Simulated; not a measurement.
# What ZnBr2 (model cell, started as rutile) distorts into, part 2 of 3

Aim: this structure of ZnBr2 (model cell, started as rutile) is to be tested for unstable modes, and one is followed downhill.

DFT PBEsol, scalar-relativistic, plane waves, PAW.

So far. Step 2 (Response at finite wavevector): Symmetry leaves 2 wavevectors to solve. The lowest mode among them, the acoustic zeros apart, lies at q = (0, 0, -0.5) and is imaginary, 51.0i cm⁻¹, so the energy falls along it. Step 3 (The mode frozen in, largest atomic shift 0 Å): At this level the gap is 1.79 eV on the k-mesh of the self-consistent run, which can miss the band edges.

The structure was built from a prototype and need not be the compound's stable phase.

## 4. The mode frozen in, largest atomic shift 0.22 Å

The atoms are moved along the unstable eigenvector, the largest shift by 0.22 Å, with the cell fixed.

input.yaml

```yaml
crystal:
  lattice:
    - [6.3778174714, 0.0, 0.0]
    - [0.0, 6.3778174714, 0.0]
    - [0.0, 0.0, 3.7095408363]
  atoms:
    - { symbol: Zn, position: [-0.0276978461, -0.0205597643, 0.0] }
    - { symbol: Zn, position: [0.4723021539, 0.5205597643, 0.5] }
    - { symbol: Br, position: [0.3216854138, 0.3081626791, 0.0] }
    - { symbol: Br, position: [0.7009778469, 0.6874551122, 0.0] }
    - { symbol: Br, position: [0.8216854138, 0.1918373209, 0.5] }
    - { symbol: Br, position: [0.2009778469, 0.8125448878, 0.5] }
kpoints:
  mp_grid: { grid: [4, 4, 6] }
hamiltonian:
  xc: pbesol
scf:
  occupations: { method: gaussian, width: 0.02 }
output:
  forces: true
  stress: true
  eigenvalues: true
```

Started as:

```bash
dft run input.yaml --threads 8 --pin off --max-ram 14336MiB --backend cpu --events-out ev --progress --plain --runs-dir out
```

Numbers of over 12 decimals in the logs are rounded to 6 here.

Log:

```text
[...]
Crystal: 6 atoms, lattice volume = 150.891 Å³
Basis set: ecut = 420 eV, 2969 PW (Γ), exchange–correlation on 90×90×50 points (8 copies of the dense FFT grid, shifted against one another)
Bands: 32, of which v1, the nominal top of the filled ones, is band 26 counted from 1 (25 counted from 0)
Symmetry: 4 space group operations
[...]
k-points: 36 of 96 (time reversal used)
[...]
k-point 0: bands = [... 22 lower, 3.4397, 3.4432, 3.4808, 3.8395, 5.6534, 8.3875, 9.3337, 9.3669, ... 1 higher]
  k-point 1: bands = [... 22 lower, 2.5458, 3.4694, 3.4938, 3.7103, 6.5084, 9.1220, 9.7561, 10.3481, ... 1 higher]
  k-point 2: bands = [... 22 lower, 1.9212, 3.1547, 3.1980, 3.3163, 6.8632, 8.5682, 10.3734, 11.0823, ... 1 higher]
  k-point 35: bands = [... 22 lower, 2.9232, 2.9232, 3.0542, 3.0542, 6.7086, 6.7086, 10.2452, 10.2452, ... 1 higher]
[key lines of the parts left out:]
SCF converged after 7 iterations
Free energy (F): -17512.176235 eV
Fermi energy:    4.746463 eV
P = ⅓ Tr σ = 0.3140 GPa (3.140 kbar)
```

It took 2.4 s on 8 threads of Intel Xeon 6975P-C (Granite Rapids), shared host; peak memory 0.57 GiB.

Numbers from this step:

* pressure: 0.3140 GPa
* gap on the k-mesh: 1.814 eV
* energy from the undistorted cell: -2.556 meV/atom

The energy, extrapolated to zero smearing, is -2.56 meV/atom against the undistorted cell.

The run ends at a pressure of 0.31 GPa, with forces up to 0.16 eV/Å.

## 5. Energy along the mode, all amplitudes (two of the runs are shown above)

An imaginary frequency means negative curvature, so the energy should fall and then rise again as anharmonic terms take over.

This step gave:

- depth at the lowest point sampled: 2.556 meV/atom
- largest atomic shift at that point: 0.22 Å

The energy from the parent by largest atomic shift:

```csv
largest atomic shift (Å),energy from the parent (meV/atom)
0.000,0
0.040,-0.171
0.080,-0.648
0.140,-1.69
0.220,-2.56
0.320,1.34
0.450,29.7
```

Displacement at unit largest shift by atom:

```csv
atom,x (Å),y (Å),z (Å),size
Zn1,-0.80,-0.60,0.00,1.00
Zn2,-0.80,0.60,0.00,1.00
Br3,0.33,-0.06,0.00,0.34
Br4,0.33,-0.06,0.00,0.34
Br5,0.33,0.06,0.00,0.34
Br6,0.33,0.06,0.00,0.34
```

The lowest of the steps tried is at 0.22 Å, 2.56 meV/atom below the parent; the bottom of the well need not coincide with a step.

## 6. Relaxing from the distorted cell

Starting from the lowest point found, all atoms and the cell are let go, so that strain and other modes of the same symmetry can join in.

input.yaml, as its differences from that of step 4:

```diff
@@ -17,3 +17,3 @@
 scf:
-  occupations: { method: gaussian, width: 0.02 }
+  occupations: { method: fixed }
 output:
@@ -22 +22,6 @@
   eigenvalues: true
+relax:
+  adjacent_minimum: "off"
+  f_tol: 0.002
+  max_steps: 120
+  cell: { stress_tol: 0.03 }
```

Log:

```text
[...]
Crystal: 6 atoms, lattice volume = 150.891 Å³
Basis set: ecut = 420 eV, 2969 PW (Γ), exchange–correlation on 90×90×50 points (8 copies of the dense FFT grid, shifted against one another)
Bands: 32, of which v1, the nominal top of the filled ones, is band 26 counted from 1 (25 counted from 0)
Symmetry: 4 space group operations
[...]
k-points: 36 of 96 (time reversal used)
[...]
SCF iter   1: F=—  HF=-17512.180033 eV  |F-HF|=—  |Δ(HF+E_count)|=         —  Δρ=3.37e-3  dr2=1.65e-2  ethr=1.77e-3  ⟨swp⟩=6.3  Hψ=5199  notcnv=0  defer=143
[...]
SCF iter   7: F=-17512.176235 eV  HF=-17512.176235 eV  |F-HF|=5.13e-9  |Δ(HF+E_count)|=   2.68e-7  Δρ=2.26e-6  dr2=8.28e-9  ethr=1.92e-10  ⟨swp⟩=13.1  Hψ=7013  notcnv=0
SCF 1 converged in 7 iterations: F = -17512.176235 eV  dr2 = 8.28e-9
[...]
relax step   1: F+E_penalty+E_count = -17512.17623516 eV  Δ(F+E_penalty+E_count) = +0.000e0 eV  max|allowed force component| = 1.444e-1 eV/Å  Δτ_max = 0.0000 Å  P = +0.314 GPa  Ω = 150.891 Å³  (7 SCF iters, dr2 threshold 1.00e-7 eV, accepted)
Crystal: 6 atoms, lattice volume = 154.227 Å³
Basis set: ecut = 420 eV, 3017 PW (Γ), exchange–correlation on 90×90×50 points (8 copies of the dense FFT grid, shifted against one another)
[...]
iter 1 solved again at ethr=2.39e-5 eV; its pass at ethr=3.10e-3 eV (dr2=1.24e-2 eV) is discarded
[...]
SCF iter   6: F=-17512.189227 eV  HF=-17512.189227 eV  |F-HF|=4.87e-8  |Δ(HF+E_count)|=   7.79e-7  Δρ=5.74e-6  dr2=6.94e-8  ethr=1.15e-9  ⟨swp⟩=12.1  Hψ=6921  notcnv=0
SCF 2 converged in 6 iterations: F = -17512.189227 eV  dr2 = 6.94e-8
[...]
relax step   2: F+E_penalty+E_count = -17512.18922700 eV  Δ(F+E_penalty+E_count) = -1.299e-2 eV  max|allowed force component| = 8.162e-2 eV/Å  Δτ_max = 0.0460 Å  P = -0.009 GPa  Ω = 154.227 Å³  energy of the carried Pulay correction = -9.259e-4 eV  (6 SCF iters, dr2 threshold 6.00e-7 eV, accepted)
Crystal: 6 atoms, lattice volume = 156.061 Å³
Basis set: ecut = 420 eV, 3085 PW (Γ), exchange–correlation on 90×90×50 points (8 copies of the dense FFT grid, shifted against one another)
[...]
SCF iter   6: F=-17512.200104 eV  HF=-17512.200104 eV  |F-HF|=1.82e-8  |Δ(HF+E_count)|=   4.05e-7  Δρ=5.73e-6  dr2=6.65e-8  ethr=1.15e-9  ⟨swp⟩=12.2  Hψ=6705  notcnv=0
SCF 3 converged in 6 iterations: F = -17512.200104 eV  dr2 = 6.65e-8
relax step   3: F+E_penalty+E_count = -17512.20010432 eV  Δ(F+E_penalty+E_count) = -1.088e-2 eV  max|allowed force component| = 1.020e-1 eV/Å  Δτ_max = 0.0248 Å  P = -0.162 GPa  Ω = 156.061 Å³  energy of the carried Pulay correction = -1.427e-3 eV  (6 SCF iters, dr2 threshold 6.00e-7 eV, accepted)
[... from here on, the SCF cycles and remarks between the steps are left out ...]
relax step   4: F+E_penalty+E_count = -17512.25279152 eV  Δ(F+E_penalty+E_count) = -5.269e-2 eV  max|allowed force component| = 1.496e-1 eV/Å  Δτ_max = 0.1729 Å  P = +0.219 GPa  Ω = 160.358 Å³  energy of the carried Pulay correction = -2.577e-3 eV  (7 SCF iters, dr2 threshold 6.00e-7 eV, accepted)
relax step   5: F+E_penalty+E_count = -17512.27839008 eV  Δ(F+E_penalty+E_count) = -2.560e-2 eV  max|allowed force component| = 2.291e-1 eV/Å  Δτ_max = 0.1923 Å  P = +0.445 GPa  Ω = 162.753 Å³  energy of the carried Pulay correction = -3.204e-3 eV  (7 SCF iters, dr2 threshold 6.00e-7 eV, accepted)
relax step   6: F+E_penalty+E_count = -17512.28379161 eV  Δ(F+E_penalty+E_count) = -5.402e-3 eV  max|allowed force component| = 4.138e-1 eV/Å  Δτ_max = 0.0591 Å  P = -0.383 GPa  Ω = 163.042 Å³  energy of the carried Pulay correction = -3.279e-3 eV  (7 SCF iters, dr2 threshold 6.00e-7 eV, accepted)
relax step   7: F+E_penalty+E_count = -17512.31092451 eV  Δ(F+E_penalty+E_count) = -2.713e-2 eV  max|allowed force component| = 2.621e-2 eV/Å  Δτ_max = 0.0623 Å  P = -0.109 GPa  Ω = 161.401 Å³  energy of the carried Pulay correction = -2.851e-3 eV  (7 SCF iters, dr2 threshold 6.00e-7 eV, accepted)
relax step   8: F+E_penalty+E_count = -17512.31178951 eV  Δ(F+E_penalty+E_count) = -8.650e-4 eV  max|allowed force component| = 1.926e-2 eV/Å  Δτ_max = 0.0138 Å  P = +0.048 GPa  Ω = 160.421 Å³  energy of the carried Pulay correction = -2.593e-3 eV  (7 SCF iters, dr2 threshold 4.92e-8 eV, accepted)
relax step   9: F+E_penalty+E_count = -17512.31156616 eV  Δ(F+E_penalty+E_count) = +2.233e-4 eV  max|allowed force component| = 2.968e-2 eV/Å  Δτ_max = 0.0162 Å  P = -0.004 GPa  Ω = 159.741 Å³  energy of the carried Pulay correction = -2.413e-3 eV  (6 SCF iters, dr2 threshold 2.32e-8 eV, rejected (line search))
relax step  10: F+E_penalty+E_count = -17512.31208736 eV  Δ(F+E_penalty+E_count) = -2.979e-4 eV  max|allowed force component| = 2.446e-3 eV/Å  Δτ_max = 0.0077 Å  P = -0.011 GPa  Ω = 160.204 Å³  energy of the carried Pulay correction = -2.536e-3 eV  (9 SCF iters, accepted)
relax step  11: F+E_penalty+E_count = -17512.31211830 eV  Δ(F+E_penalty+E_count) = -3.094e-5 eV  max|allowed force component| = 1.545e-3 eV/Å  Δτ_max = 0.0026 Å  P = -0.002 GPa  Ω = 160.116 Å³  energy of the carried Pulay correction = -2.513e-3 eV  (7 SCF iters, dr2 threshold 3.74e-10 eV, accepted)
relax step  12: F+E_penalty+E_count = -17512.31674374 eV  Δ(F+E_penalty+E_count) = -4.625e-3 eV  max|allowed force component| = 9.528e-4 eV/Å  Δτ_max = 0.0000 Å  P = +0.032 GPa  Ω = 160.116 Å³  stress off target by 9.81e-2 GPa  SCF on the basis re-selected at this cell (its energy is not comparable with the rows above)  (8 SCF iters)
relax step  13: F+E_penalty+E_count = -17512.31699877 eV  Δ(F+E_penalty+E_count) = -2.550e-4 eV  max|allowed force component| = 1.315e-3 eV/Å  Δτ_max = 0.0084 Å  P = +0.012 GPa  Ω = 160.755 Å³  energy of the carried Pulay correction = -1.740e-4 eV  (6 SCF iters, dr2 threshold 2.41e-8 eV, accepted)
relax step  14: F+E_penalty+E_count = -17512.31697482 eV  Δ(F+E_penalty+E_count) = +2.394e-5 eV  max|allowed force component| = 1.080e-3 eV/Å  Δτ_max = 0.0092 Å  P = +0.004 GPa  Ω = 161.416 Å³  energy of the carried Pulay correction = -3.541e-4 eV  (7 SCF iters, dr2 threshold 4.09e-9 eV, accepted)
Basis set: ecut = 420 eV, 3093 PW (Γ), exchange–correlation on 90×100×50 points (8 copies of the dense FFT grid, shifted against one another)
[...]
SCF iter   1: F=—  HF=-17512.316774 eV  |F-HF|=—  |Δ(HF+E_count)|=         —  Δρ=1.34e-4  dr2=6.97e-7  ethr=8.42e-7  ⟨swp⟩=4.1  Hψ=8332  notcnv=0  defer=144
eigensolver tolerance schedule: the retry pair's looser diagonalisation over-reported the residual by 627.72 of it (diagonalisation noise at 0.21 of the residual, at the tolerance the schedule requests for it); recorded, not acted on — ethr = c·dr2/N_el stays at c = 1.0e-1
[...]
SCF iter   2: F=—  HF=-17512.317193 eV  |F-HF|=—  |Δ(HF+E_count)|=   4.18e-4  Δρ=6.82e-5  dr2=2.52e-7  ethr=1.34e-9  ⟨swp⟩=2.7  Hψ=2402  notcnv=0  defer=144
[...]
SCF iter   7: F=-17512.317331 eV  HF=-17512.317331 eV  |F-HF|=3.64e-12  |Δ(HF+E_count)|=  8.69e-10  Δρ=5.83e-8  dr2=8.02e-12  ethr=1.00e-12  ⟨swp⟩=14.3  Hψ=8106  notcnv=0
SCF 15 converged in 7 iterations: F = -17512.317331 eV  dr2 = 8.02e-12
relax step  15: F+E_penalty+E_count = -17512.31733137 eV  Δ(F+E_penalty+E_count) = -3.565e-4 eV  max|allowed force component| = 1.111e-3 eV/Å  Δτ_max = 0.0000 Å  P = +0.003 GPa  Ω = 161.416 Å³  stress off target by 6.24e-3 GPa  SCF on the basis re-selected at this cell (its energy is not comparable with the rows above)  (7 SCF iters)
[...]
SCF converged after 7 iterations
Free energy (F): -17512.317331 eV
[...]
Internal energy: -17512.317331 eV  (E = F + TS)
E sigma→0 (E₀):  -17512.317331 eV
Fermi energy:    3.042968 eV
[...]
--- Forces (eV/Å), atoms counted from 1 ---
  atom   1  Zn    -0.00067904    -0.00093759     0.00000000
  atom   2  Zn    -0.00067904     0.00093759     0.00000000
  atom   3  Br    -0.00043168     0.00018683     0.00000000
  atom   4  Br     0.00111045     0.00080856     0.00000000
  atom   5  Br    -0.00043168    -0.00018683     0.00000000
  atom   6  Br     0.00111045    -0.00080856     0.00000000
  max |Σ_I F_I| component: 5.54e-7 eV/Å
--- Stress (GPa, compression-positive) ---
        0.006241       0.000000       0.000000
        0.000000       0.001989       0.000000
        0.000000       0.000000       0.000027
  P = ⅓ Tr σ = 0.0028 GPa (0.028 kbar)
--- Band table (eV; the first three rows and the last of 36) ---
  k-point 0: bands = [... 22 lower, 2.6262, 2.8858, 2.9314, 2.9641, 5.5741, 7.6133, 8.4254, 9.3081, ... 2 higher]
  k-point 1: bands = [... 22 lower, 2.0989, 2.3173, 2.6994, 2.9713, 6.3987, 8.1541, 9.0198, 9.1719, ... 2 higher]
  k-point 2: bands = [... 22 lower, 2.0178, 2.2444, 2.3704, 2.8693, 6.5664, 7.6482, 9.1516, 9.5167, ... 2 higher]
  k-point 35: bands = [... 22 lower, 2.2220, 2.2220, 2.5056, 2.5056, 6.4625, 6.4625, 8.9819, 8.9819, ... 2 higher]
--- Relaxed structure (13 steps of the walk, 12 accepted, 2 SCFs on fresh bases) ---
  F+E_penalty+E_count = -17512.31733137 eV   max|allowed force component| = 1.111e-3 eV/Å   (the final SCF, on the basis selected at the relaxed cell)
  cell:  # Å, volume = 161.4162 Å³
    - [6.171298, 0.0, 0.0]
    - [0.0, 7.200718, 0.0]
    - [0.0, 0.0, 3.632409]
  atoms:
    - { symbol: Zn, position: [-0.054419, -0.064528, 0.0] }
    - { symbol: Zn, position: [0.445581, 0.564528, 0.500000] }
    - { symbol: Br, position: [0.299454, 0.373100, 0.0] }
    - { symbol: Br, position: [0.749930, 0.638486, 0.0] }
    - { symbol: Br, position: [0.799454, 0.126900, 0.500000] }
    - { symbol: Br, position: [0.249930, 0.861514, 0.500000] }
```

Elapsed: 40 s, on 8 threads; peak memory 0.68 GiB; 4 min of CPU time.

Step by step:

```csv
step,energy less that of the first step (eV),largest force component (eV/Å),pressure (GPa),volume (Å³)
1,0.0000,0.1444,0.31,150.89
2,-0.0130,0.0816,-0.01,154.23
3,-0.0239,0.1020,-0.16,156.06
4,-0.0766,0.1496,0.22,160.36
5,-0.1022,0.2291,0.45,162.75
6,-0.1076,0.4138,-0.38,163.04
7,-0.1347,0.0262,-0.11,161.40
8,-0.1356,0.0193,0.05,160.42
9,-0.1353,0.0297,0.00,159.74
10,-0.1359,0.0024,-0.01,160.20
11,-0.1359,0.0015,0.00,160.12
12*,-0.1405,0.0010,0.03,160.12
13,-0.1408,0.0013,0.01,160.75
14,-0.1407,0.0011,0.00,161.42
15*,-0.1411,0.0011,0.00,161.42
```

Relaxation steps marked * repeat the geometry before them on a plane-wave basis chosen anew for their cell, so energy and pressure can jump there. Relaxation step 9 was tried and not accepted.

Forces are held to the 4 operations that the run works with; a distortion that breaks them can't arise in this run.

```csv
cell as run,before,after,change
a (Å),6.378,6.171,-3.2 %
b (Å),6.378,7.201,+12.9 %
c (Å),3.710,3.632,-2.1 %
volume (Å³/atom),25.15,26.90,+7.0 %
```

The atoms that moved most (Å, as changes of fractional coordinates times the final cell):

```csv
atom,dx,dy,dz,length
Br5,-0.137,-0.468,0.000,0.487
Br3,-0.137,0.468,0.000,0.487
Br4,0.302,-0.353,0.000,0.464
Br6,0.302,0.353,0.000,0.464
Zn2,-0.165,0.317,0.000,0.357
Zn1,-0.165,-0.317,0.000,0.357
```

Numbers from this step:

| Property | Result |
| --- | --- |
| pressure | 0.002752 GPa |
| gap on the k-mesh | 2.531 eV |
| volume per atom | 26.90 Å³ |

The distorted start has space group Pmn2_1; the relaxation ends in Pmn2_1.

(Part 2 of 3 ends here.)

[Logs are printed without paths, hosts, clocks, repeated set-up lines and the standing remarks that a program may print on its own settings, such as how far it seeks lower states.]

[Hosts, paths, dates, database ids (printed as entryN), source tags and the programs' standing remarks are cut or masked in the printed files.]
